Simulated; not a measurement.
# What other settings do to the phonons of MoS2 monolayer (2H), part 2 of 2

Wanted: the effect of changed and faulty phonon settings on MoS2 monolayer (2H).

DFT PBEsol, scalar-relativistic, plane waves, PAW.

So far, highest frequency on the path or at a solved wavevector (cm⁻¹): step 3 (response at finite wavevector) 472.

## (5) Test: SCF threshold 1e-07 eV

The change under test: SCF threshold 1e-07 eV. Left out, the threshold of a response run is 1e-10 eV or tighter, since second derivatives need a tighter ground state than energies do; the typed value is looser. Against the base run the input also has a 2×2×1 q mesh and its own field response in place of the typed tensors.

input.yaml reads:

```yaml
crystal:
  lattice:
    - [3.1404963714, 0.0, 0.0]
    - [-1.5702481857, 2.7197496381, 0.0]
    - [0.0, 0.0, 30.0]
  atoms:
    - { symbol: Mo, position: [0.3333333333, 0.6666666667, 0.3333333333] }
    - { symbol: S, position: [0.6666666667, 0.3333333333, 0.3852798264] }
    - { symbol: S, position: [0.6666666667, 0.3333333333, 0.2813868402] }
  periodic: [true, true, false]
kpoints:
  mp_grid: { grid: [12, 12, 1] }
hamiltonian:
  xc: pbesol
scf:
  occupations: { method: fixed }
  convergence: { dr2_threshold: 1.0e-07 }
output:
  eigenvalues: true
phonons:
  method: dfpt
  dielectric: true
  qmesh: [2, 2, 1]
  temperatures: { t_max: 1000, t_step: 50 }
  qpath:
    path:
      - [0.0, 0.0, 0.0]
      - [0.5, 0.0, 0.0]
      - [0.33333333, 0.33333333, 0.0]
      - [0.0, 0.0, 0.0]
    npoints: 10
  isolated: true
```

Command:

```sh
dft run input.yaml --threads 8 --pin off --max-ram 14336MiB --backend cpu --events-out ev --progress --plain --runs-dir out
```

Numbers of over 12 decimals in the logs are rounded to 6 here.

The log of the run:

```text
[...]
Crystal: 3 atoms, lattice volume = 256.241 Å³
Basis set: ecut = 420 eV, 4961 PW (Γ), exchange–correlation on 48×48×432 points (8 copies of the dense FFT grid, shifted against one another)
Bands: 17, of which v1, the nominal top of the filled ones, is band 13 counted from 1 (12 counted from 0)
Symmetry: 12 space group operations
k-points: 43 of 144 (irreducible under 2 space group operations, time reversal used)
[...]
SCF iter   1: F=—  HF=-6670.138514 eV  |F-HF|=—  |Δ(HF+E_count)|=         —  Δρ=3.34e-3  dr2=3.74e-2  ethr=1.77e-3  ⟨swp⟩=8.0  Hψ=5112  notcnv=0  defer=79
[...]
SCF iter   7: F=-6670.142174 eV  HF=-6670.142174 eV  |F-HF|=4.28e-8  |Δ(HF+E_count)|=   1.40e-7  Δρ=2.73e-6  dr2=6.68e-9  ethr=3.85e-10  ⟨swp⟩=25.3  Hψ=10970  notcnv=0
SCF 1 converged in 7 iterations: F = -6670.142174 eV  dr2 = 6.68e-9
[...]
Bands: 14, of which v1, the nominal top of the filled ones, is band 13 counted from 1 (12 counted from 0)
k-points: 56
[...]
Eigensolver: Dense (56 Hₖ)
SCF iter   1: F=—  HF=-6670.135591 eV  |F-HF|=—  |Δ(HF+E_count)|=         —  Δρ=8.61e-5  dr2=3.60e-6  ethr=1.00e-1
[...]
SCF iter   4: F=-6670.135593 eV  HF=-6670.135593 eV  |F-HF|=4.65e-10  |Δ(HF+E_count)|=   1.22e-6  Δρ=2.35e-6  dr2=6.23e-9  ethr=3.81e-9
SCF 1 converged in 4 iterations: F = -6670.135593 eV  dr2 = 6.23e-9
[...]
SCF converged after 7 iterations
Free energy (F): -6670.142174 eV
[...]
Internal energy: -6670.142174 eV  (E = F + TS)
E sigma→0 (E₀):  -6670.142174 eV
Fermi energy:    -5.968471 eV
[...]
--- Band table (eV; the first three rows and the last of 43) ---
  k-point 0: bands = [... 9 lower, -7.8160, -7.4268, -7.4268, -6.0405, -3.0714, -3.0714, -2.7948, -2.7948]
  k-point 1: bands = [... 9 lower, -8.2928, -7.5997, -7.1149, -6.0834, -3.2188, -3.1068, -2.9203, -2.8817]
  k-point 2: bands = [... 9 lower, -8.1508, -8.0051, -7.0302, -6.3010, -3.6041, -3.2855, -3.2092, -2.4505]
  k-point 42: bands = [... 9 lower, -9.2860, -8.9546, -7.5991, -6.4849, -3.6959, -2.9766, -2.8224, -1.1738]
[...]
ASR residual: 1.319e-3 → 0.000e0 eV/Å²; symmetrization residual: 1.949e-7 eV/Å²
  ASR residual per site (eV/Å²): 1.32e-3 9.44e-4 9.44e-4
  Γ frequencies (cm⁻¹): 0.00 0.00 0.00 285.69 285.69 386.45 386.45 406.71 472.22
  ε∞ (high-frequency dielectric tensor):
        3.833248     0.000000     0.000000
        0.000000     3.833248     0.000000
        0.000000     0.000000     1.170108
[...]
6.763881     0.000000     0.000000
        0.000000     6.763881     0.000000
        0.000000     0.000000     0.406102
[...]
Born effective charges Z* (e; rows j = field, columns β = displacement):
    site 0:
        -1.13123   -0.00000    0.00000
         0.00000   -1.13123    0.00000
        -0.00000    0.00000   -0.08087
    site 1:
         0.56561    0.00000    0.00000
        -0.00000    0.56561   -0.00000
         0.00000   -0.00000    0.04043
    site 2:
         0.56561    0.00000    0.00000
        -0.00000    0.56561    0.00000
         0.00000    0.00000    0.04043
  Z* charge neutrality: 1.051e-3 e pre-enforcement
[...]
optical modes at Γ without the LO–TO term, one row a degenerate level:
      ω (cm⁻¹)  modes    IR ((D/Å)²/amu)
        285.69      2             0.0000
        386.45      2             1.5363
        406.71      1             0.0000
        472.22      1             0.0039
--- Phonons (arbitrary-q DFPT): 2 irreducible q on the 2×2×1 mesh ---
[...]
interpolated dispersion: 31 rows × 9 modes
[...]
```

Wall time 57 s (8 threads of Arm Neoverse V1, shared host); peak memory 1.3 GiB; 6.8 min of CPU time.

This step gave:

| Quantity | Value |
| --- | --- |
| sum-rule residual before enforcement | 0.001319 eV/Å² |
| miss of the charge sum rule | 0.001051 e |
| estimated error of the dielectric tensor | 0.01179 |
| estimated error of the Born charges | 0.02471 e |
| mean frequency | 294.4 cm⁻¹ |
| largest Born charge (third of the trace) | -0.7811 e |
| lowest mode on the q mesh (acoustic modes at Γ apart) | 156.5 cm⁻¹ |

Frequencies (cm⁻¹) solved at each irreducible wavevector; negative means imaginary. Frequencies by wavevector, by row:

```csv
q in reciprocal lattice units,star,mode 1,mode 2,mode 3,mode 4,mode 5,mode 6,mode 7,mode 8,mode 9
0 0 0,1,0,0,0,285.7,285.7,386.4,386.4,406.7,472.2
0 -0.5 0,3,156.5,171.9,235.9,307,334.4,353.6,368,388.5,409.7
```

Without the LO-TO term. Patterns of degenerate modes are one choice out of their space. Modes at Γ, with each element's share of the kinetic energy:

```csv
mode,frequency (cm⁻¹),symmetry,Mo %,S %
1,0.0,acoustic,60,40
2,0.0,acoustic,60,40
3,0.0,acoustic,60,40
4,285.7,E'',0,100
5,285.7,E'',0,100
6,386.4,E',40,60
7,386.4,E',40,60
8,406.7,A1',0,100
9,472.2,A2'',40,60
```

With SCF threshold 1e-07 eV the modes at Γ move by less than 0.1 cm⁻¹.

## (6) Outcome

```yaml
highest_optical_mode_at_the_zone_centre_no_lo_to_term_base: 472 cm⁻¹
lowest_optical_zone_centre_mode_base: 286 cm⁻¹
highest_optical_mode_at_the_zone_centre_no_lo_to_term_scf_threshold_1e_07_ev: 472 cm⁻¹
lowest_optical_zone_centre_mode_scf_threshold_1e_07_ev: 286 cm⁻¹
```

What this shows: With finite displacements in a 5×5×3 supercell the run was refused at the start: a supercell that doesn't divide the k mesh. With SCF threshold 1e-07 eV the modes at Γ move by less than 0.1 cm⁻¹. In a sheet or slab the interpolated bending branch near Γ is rough, since the rotational sum rule isn't imposed. Dielectric tensors refer to the cell with its vacuum. The program warns that the interpolation holds no quadrupole term, so branches close to Γ can be off in this crystal. The starting cell was built on a prototype and not taken from a measurement. These are harmonic frequencies at zero temperature: anharmonic shifts, linewidths and thermal expansion are left out.

[Logs are printed without paths, hosts, clocks, repeated set-up lines and the standing remarks that a program may print on its own settings, such as how far it seeks lower states.]

[Hosts, paths, dates, database ids (printed as entryN), source tags and the programs' standing remarks are cut or masked in the printed files.]
